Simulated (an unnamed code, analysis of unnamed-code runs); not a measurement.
Records of electronic-structure calculations. Some values are withheld and marked by numbers in brackets.

**AlN (F-43m):Hf_Al (−1), core-level shifts**

The cell holds 54 atoms: 26 Al, 27 N and 1 Hf. Cell: a = 9.339 Å, b = 9.339 Å, c = 9.339 Å, α = 60.0°, β = 60.0°, γ = 60.0°. It derives from AlN (space group F-43m). Nearest the centre at fractional (0.333, 0.667, 0.667): Hf35 at 0.01 Å, N36 at 2.02 Å, N30 at 2.02 Å, N18 at 2.03 Å, N34 at 2.04 Å, Al31 at 3.15 Å, Al25 at 3.15 Å, Al13 at 3.15 Å.

```yaml
method: plane-wave PAW DFT, PBE; single point of a charged defect supercell with a full core hole on one atom; PAW set soft_1 (and 1 further level or step)
program: the unnamed code and analysis of the unnamed code runs 0.2.0
settings_of_one_run: cutoff 420 eV, 1×1×1 k-mesh, smearing width 0.01 eV, host energy dense -462.108 eV/atom, host miss at planned k 0.0991668 eV/atom, planned k 1x1x1 Gamma-centred, hole atom 42, distance 4.405 Å, PAW set soft 1, cell from the host's, relaxed in a run of its own
cost: 7 runs, 4.7 min in all on 4 threads of Arm Neoverse N1, shared host (the runs of this entry)
notes: One k-point samples the zone, so gaps and level spacings can miss the band edges. The program’s warnings: stability check not made. What this leaves open: sampling at the zone centre alone can move energies of charged and open-shell states by tenths of an eV or more in cells of this size; PBE makes the gap too small and tends to spread out bound carriers; spin–orbit coupling, which can matter with heavy atoms, is left out.
shift_of_n_1s_on_n36_2p0_a_from_the_centre: [1]
shift_of_al_2p_on_al43_4p4_a_from_the_centre: -0.04 eV
shift_of_al_2p_on_al31_3p1_a_from_the_centre: -0.02 eV
shift_of_n_1s_on_n26_3p6_a_from_the_centre: +0.01 eV
```

Fill in the bracketed values.

[1] shift of N 1s on N36, 2.0 Å from the centre (HfAl26N27 (Hf_Al)): +0.29 eV. The largest shift is +0.29 eV, on N36: the images of the charged defect can move it by tenths of an eV, so its size isn't settled.

[Logs are printed without paths, hosts, clocks, repeated set-up lines and the standing remarks that a program may print on its own settings, such as how far it seeks lower states.]

[Hosts, paths, dates, database ids (printed as entryN), source tags and the programs' standing remarks are cut or masked in the printed files.]
